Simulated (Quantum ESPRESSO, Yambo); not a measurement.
# A GW chain in Yambo: BaIBr (1T monolayer (Janus)), part 3 of 3

Aim: the G0W0 gap of BaIBr (1T monolayer (Janus)) on PBE, step by step.

Quantum ESPRESSO 7.5 and Yambo 5.3.0; PBE and many-body steps on it, plane waves. Known limits of the many-body steps: not at the basis limit; no spin-orbit coupling.

So far. Step 3 (Bands along the symmetry lines): The gap is 4.504 eV, −0.010 eV from the run before at this level. Step 4 (Empty states on the mesh, 6×6×1 mesh, 114 bands): On this mesh the gap is 4.504 eV.

## (6) Screening and self-energy, 6×6×1 mesh, 114 bands, screening to 68 eV

G0W0 replaces the xc potential by the self-energy, built once from these orbitals. Only a window of levels is corrected, while the sums run over the empty bands that the input names.

This step: G0W0 on PBE, plane waves, norm-conserving pseudopotentials.

The input, gw1.in:

```
HF_and_locXC
gw0
dyson
ppa
em1d
rim_cut
rim_w
RandQpts= 3000000
RandGvec= 100 RL
CUTGeo= "slab z"
RandGvecW= 9 RL
EXXRLvcs= 76 Ry
VXCRLvcs= 304 Ry
Chimod= "HARTREE"
% BndsRnXp
 1 | 114 |
%
NGsBlkXp= 5 Ry
% LongDrXp
 1 | 1 | 0 |
%
% GbndRnge
 1 | 114 |
%
DysSolver= "n"
ExtendOut
PPAPntXp= 27.21138 eV
% QPkrange
 1 | 1 | 25 | 28 |
 4 | 4 | 25 | 28 |
%
```

Started as:

```
$ OMP_NUM_THREADS=1 mpirun -n 4 yambo -F gw1.in -J gw1 -C gw1 > gw1.log
```

The log of the run:

```text
 Yambo, version 5.3.0

 [02] CORE Variables Setup
 =========================

  [... cell, symmetries and grids as in the set-up ...]

  [02.05] Energies & Occupations
  ==============================

  [X] === General ===
  [X] Electronic Temperature                        :  0.000000  0.000000 [eV K]
  [X] Bosonic    Temperature                        :  0.000000  0.000000 [eV K]
  [X] Finite Temperature mode                       : no
  [X] El. density                                   :  0.13764E+24 [cm-3]
  [X] Fermi Level                                   : -3.054907 [eV]

  [X] === Gaps and Widths ===
  [X] Conduction Band Min                           :  4.503624 [eV]
  [X] Valence Band Max                              :  0.000000 [eV]
  [X] Filled Bands                                  :  26
  [X] Empty Bands                                   :   27  114
  [X] Direct Gap                                    :  4.590035 [eV]
  [X] Direct Gap localized at k                     :  1
  [X] Indirect Gap                                  :  4.503624 [eV]
  [X] Indirect Gap between kpts                     :   1   4
  [X] Last valence band width                       :  0.210049 [eV]
  [X] 1st conduction band width                     :  0.677979 [eV]

 [03] Transferred momenta grid and indexing
 ==========================================

 IBZ Q-points                                      :   7
 BZ  Q-points                                      :   36

 K/Q-points units:
 rlu = crystal or reduced units; cc = cartesian coordinates; iku = interal k-units

 Q [1]          [rlu]:  0.000000  0.000000  0.000000
 Q [2]          [rlu]:  0.90040E-18  0.16667       0.0000
 Q [3]          [rlu]:  0.18008E-17  0.33333       0.0000
 Q [4]          [rlu]: -0.27012E-17 -0.50000       0.0000
 Q [5]          [rlu]:  0.166667  0.166667  0.000000
 Q [6]          [rlu]:  0.166667  0.333333  0.000000
 Q [7]          [rlu]:  0.333333  0.333333  0.000000

 [04] Coloumb potential Random Integration (RIM)
 ===============================================

 Performing RIM of v_slab

  [04.01] RIM initialization
  ==========================

  * Diagonal components only detected *

  8 x (sBL volume)        :  0.021621 [a.u.]
  sBZ random points       :  3000000
  Points outside the sBZ  :  24000829
  RL volume               :  0.097296 [a.u.]
  Integrated volume       :  0.097293 [a.u.]

  [04.02] RIM integrals
  =====================

  Gamma point sphere radius             :  0.029660 [a.u.]
  Points outside the sphere             :  2398884
  [Int_sBZ(q=0) 1/q^2]*(Vol_sBZ)^(-1/3) =:  7.376712
                                 should be <:  7.795600

  Summary of Coulomb integrals for non-metallic bands |Q|[au] RIM/Bare

  Q [1] 0.100000E-4 0.946266 * Q [2] 0.126318 0.950727
  Q [5] 0.218789 1.008912 * Q [3] 0.252636 1.013602
  Q [6] 0.334206 1.014425 * Q [4] 0.378953 1.012919
  Q [7] 0.437578 1.010583
  Non-periodic chartesian directions : none
  Optical renormalization            :  32.12534 [au]
  Polarizability dimension           : length

 [05] Coloumb potential CutOffslab
 =================================

 Cut directionsZ
 Slab Cutoff:Z
 Symmetry test passed : yes

 [06] Dipoles
 ============

  [06.01] Setup: observables and procedures
  =========================================

  [WARNING] [x,Vnl] slows the Dipoles computation. To neglect it rename the ns.kb_pp file

 [07] Dynamic Dielectric Matrix (PPA)
 ====================================

 [WR./gw1//ndb.pp]---------------------------------------------------------------
  Brillouin Zone Q/K grids (IBZ/BZ)                :    7   36    7   36
  RL vectors                                       :   32565 [WF]
  Coulomb cutoff potential                         : slab z
  Electronic Temperature                           :  0.000000 [K]
  Bosonic    Temperature                           :  0.000000 [K]
  PPA    diel. fun.  energies                      : Perdew, Burke & Ernzerhof(X)+Perdew, Burke & Ernzerhof(C)
  wavefunctions                                    : Perdew, Burke & Ernzerhof(X)+Perdew, Burke & Ernzerhof(C)
  Global Gauge                                     : length
  X matrix size                                    :   503
  X band range                                     :    1  114
  X e/h energy range                               : -1.000000 -1.000000 [eV]
  X Time ordering                                  : R
  X Hxc Kernel                                     : HARTREE
  X Drude frequency                                :  0.000000  0.000000
  X poles                                          :  100.0000 [o/o]
  RL vectors in the sum                            :   32565
  [r,Vnl] included                                 : yes
  Field direction                                  :  0.707107E-5  0.707107E-5   0.00000
  BZ energy Double Grid                            : no
  BZ energy DbGd points                            : 0
  BZ Q point size factor                           : -1.000000
  X Optical Averaged directions                    : none

 [08] Local Exchange-Correlation + Non-Local Fock
 ================================================

 [VXC] Plane waves :  228371
 [EXS] Plane waves :  28523

 QP @ state[ 1 ] K range:  1  1
 QP @ state[ 1 ] b range:  25  28
 QP @ state[ 2 ] K range:   4   4
 QP @ state[ 2 ] b range:  25  28

 [xc] Functional : Perdew, Burke & Ernzerhof(X)+Perdew, Burke & Ernzerhof(C)
 [xc] LIBXC used to calculate xc functional
  PP Number of Atomic Species                      :  3
  NLCC RL compoments                               :  228371
  PP Number of Atomic Species                      :  3
  NLCC RL compoments                               :  228371

 [xc] E_xc :  -38.08515 [Ha]
      E_xc :  -76.17029 [Ry]

  Local XC kind (lXC) : Perdew, Burke & Ernzerhof(X)+Perdew, Burke & Ernzerhof(C)
  Non-Local XC kind (nlXC) : Hartree-Fock

  Corrections @ K [1] :  [eV]
 <25|nlXC|25> = -16.49421  0.63944E-17 <25|lXC|25> = -13.17031  0.52871E-33
 <26|nlXC|26> = -16.49421 -0.25389E-17 <26|lXC|26> = -13.17030 -0.66314E-31
 <27|nlXC|27> = -3.011510 -0.10948E-18 <27|lXC|27> = -6.254438 -0.11801E-16
 <28|nlXC|28> = -4.393290 -0.55418E-19 <28|lXC|28> = -8.876350 -0.66381E-17

  Corrections @ K [4] :  [eV]
 <25|nlXC|25> = -15.98392 -0.10391E-16 <25|lXC|25> = -12.73227  0.10715E-32
 <26|nlXC|26> = -16.06588  0.77142E-17 <26|lXC|26> = -12.67173 -0.37763E-15
 <27|nlXC|27> = -4.340112  0.72836E-18 <27|lXC|27> = -8.326001  0.94408E-16
 <28|nlXC|28> = -4.220336  0.57183E-18 <28|lXC|28> = -8.655194  0.68416E-26

 [09] Dyson equation: Newton solver
 ==================================

  [09.01] RIM-W interpolation
  ===========================

  [WARNING] RIM-W works only for 2D semiconductors with slab cutoff
  Found compatible q grid: 2D
  q_min[ 1 ]:  0.16667      0.84486E-12   0.0000     [rlu]
   0.166667  0.083333  0.000000 [iku]
  q_min[ 2 ]:  0.90040E-18  0.16667       0.0000     [rlu]
   0.75983E-11  0.16667       0.0000     [iku]
  G-vectors :  13
  G-vectors loaded:  139
  Number of interpolated frequencies:  2

  Evaluating coefficients q = 0
  Evaluating coefficients q = 0

  [09.02] RIM-W integrals
  =======================

  8 x (sBL volume)        :  0.021621 [a.u.]
  sBZ random points       :  3000000
  Points outside the sBZ  :  24000829
  RL volume               :  0.097296 [a.u.]
  Integrated volume       :  0.097293 [a.u.]

  [09.03] RIM integrals
  =====================

  Comparison between head Wc = W - v averages: < Wc > [au] RIM-W/RIM

   < -Wc [Q = 1] > 0.972292E-2 0.627792E-5 * < -Wc [Q = 2] > 0.002738 0.002664
   < -Wc [Q = 3] > 0.627798E-3 0.620383E-3 * < -Wc [Q = 4] > 0.235225E-3 0.233455E-3
   < -Wc [Q = 5] > 0.873180E-3 0.861686E-3 * < -Wc [Q = 6] > 0.321317E-3 0.318722E-3
   < -Wc [Q = 7] > 0.163134E-3 0.162321E-3

  Comparison between head Wc = W - v averages: < Wc > [au] RIM-W/RIM

   < -Wc [G = 1,G`=0] > 0.972292E-2 0.627792E-5 * < -Wc [G = 2,G`=0] >-0.790712E-3  0.00000
   < -Wc [G = 3,G`=0] >-0.790785E-3  0.00000 * < -Wc [G = 4,G`=0] > 0.760486E-5  0.00000
   < -Wc [G = 5,G`=0] > 0.761363E-5  0.00000 * < -Wc [G = 6,G`=0] > 0.468674E-4  0.00000
   < -Wc [G = 7,G`=0] > 0.468518E-4  0.00000 * < -Wc [G = 8,G`=0] > 0.167106E-5  0.00000
   < -Wc [G = 9,G`=0] >-0.900526E-6  0.00000 * < -Wc [G = 10,G`=0] > 0.164279E-5  0.00000
   < -Wc [G = 11,G`=0] > 0.163383E-5  0.00000 * < -Wc [G = 12,G`=0] >-0.969135E-6  0.00000
   < -Wc [G = 13,G`=0] > 0.159395E-5  0.00000

 [10] G0W0 (W PPA)
 =================

 [  GW  ] Bands range     :    1  114
 [GW/PPA] G damping       :  0.100000 [eV]

 QP @ state[ 1 ] K range:  1  1
 QP @ state[ 1 ] b range:  25  28
 QP @ state[ 2 ] K range:   4   4
 QP @ state[ 2 ] b range:  25  28

  Sc/G bands                                       :    1  114
  Sc/G damping                                     :  0.100000 ev
  Sc bands terminator                              : no
  Sx RL components                                 :  28523

  QP @ state[ 1 ] K range                          :  1  1
  QP @ state[ 1 ] b range                          :  25  28
  QP @ state[ 2 ] K range                          :   4   4
  QP @ state[ 2 ] b range                          :  25  28
  GF energies kind                                 : Perdew, Burke & Ernzerhof(X)+Perdew, Burke & Ernzerhof(C)
  GF WF`s kind                                     : Perdew, Burke & Ernzerhof(X)+Perdew, Burke & Ernzerhof(C)
  Xs energies kind                                 : Perdew, Burke & Ernzerhof(X)+Perdew, Burke & Ernzerhof(C)
  Xs WF`s kind                                     : Perdew, Burke & Ernzerhof(X)+Perdew, Burke & Ernzerhof(C)

 [14] Game Over & Game summary
```

Numbers from this step:

```yaml
g0w0_gap_on_the_points_computed: 7.064 eV
starting_gap_on_the_mesh: 4.504 eV
k_of_the_valence_top: 0, 0, 0
k_of_the_conduction_bottom: 0, 0, 0
least_direct_g0w0_gap_on_the_computed_points: 7.064 eV
z_at_the_valence_top: 0.8344
z_at_the_conduction_bottom: 0.8814
```

The gap on the mesh goes from 4.50 eV to 7.06 eV, a correction of +2.56 eV.

Limits: finite bands, cutoff and mesh; no spin-orbit coupling. v1 is the top filled band, c1 the lowest empty one. The levels before and after the correction (eV, zero at the valence-band top of each column):

```tsv
	conduction bottom	valence top
Kohn-Sham	4.50	0.00
G0W0	7.06	0.00
```

```tsv
	level	energy (eV)
Kohn-Sham	Γ v2-v1	0.000
Kohn-Sham	Γ c1	4.590
Kohn-Sham	Γ c2	4.999
G0W0	Γ v2-v1	0.000
G0W0	Γ c1	7.064
G0W0	Γ c2	8.179
```

## (7) Where the time went

Times are wall times on the hardware named with each run. The host was busy with other work, so they are no guide to cost.

```tsv
step	time	memory (GiB)
ground state	63 s	1.1
bands along the symmetry lines	41 s	0.85
empty states on the mesh	93 s	1.6
```

## (8) Outcome

- PBE gap: 4.50 eV, indirect
- G0W0 gap on the mesh: 7.06 eV
- GW settings: 6×6×1 mesh, 114 bands, screening to 68 eV, Godby-Needs plasmon pole
- known limits: not at the basis limit; no spin-orbit coupling

**Reading.** G0W0 moves the gap on the mesh from 4.50 eV to 7.06 eV (+2.56 eV), with Z of 0.83 and 0.88 at the edges. Only 2 of the mesh's irreducible points were corrected, so a valley elsewhere could overtake. The dearest step here is «screening and self-energy». Bands and cutoff are finite, so the gap is not at the basis limit. The miss can reach some tenths of an eV and take either sign; the mesh is an error of its own. In the G0W0 run levels were corrected at 2 k points alone, so a gap called «on the mesh» is the least over those, and an edge elsewhere would be missed. The many-body steps are scalar-relativistic: spin-orbit coupling is not in them.

[Paths, hosts, dates, memory and timing lines, banners, echoed tables and standing remarks are left out of the program output.]

[Logs are printed without paths, hosts, clocks, repeated set-up lines and the standing remarks that a program may print on its own settings, such as how far it seeks lower states.]

[Runs of the session that timed out or met a known fault of the program may be left out.]

[Hosts, paths, dates, database ids (printed as entryN), source tags and the programs' standing remarks are cut or masked in the printed files.]
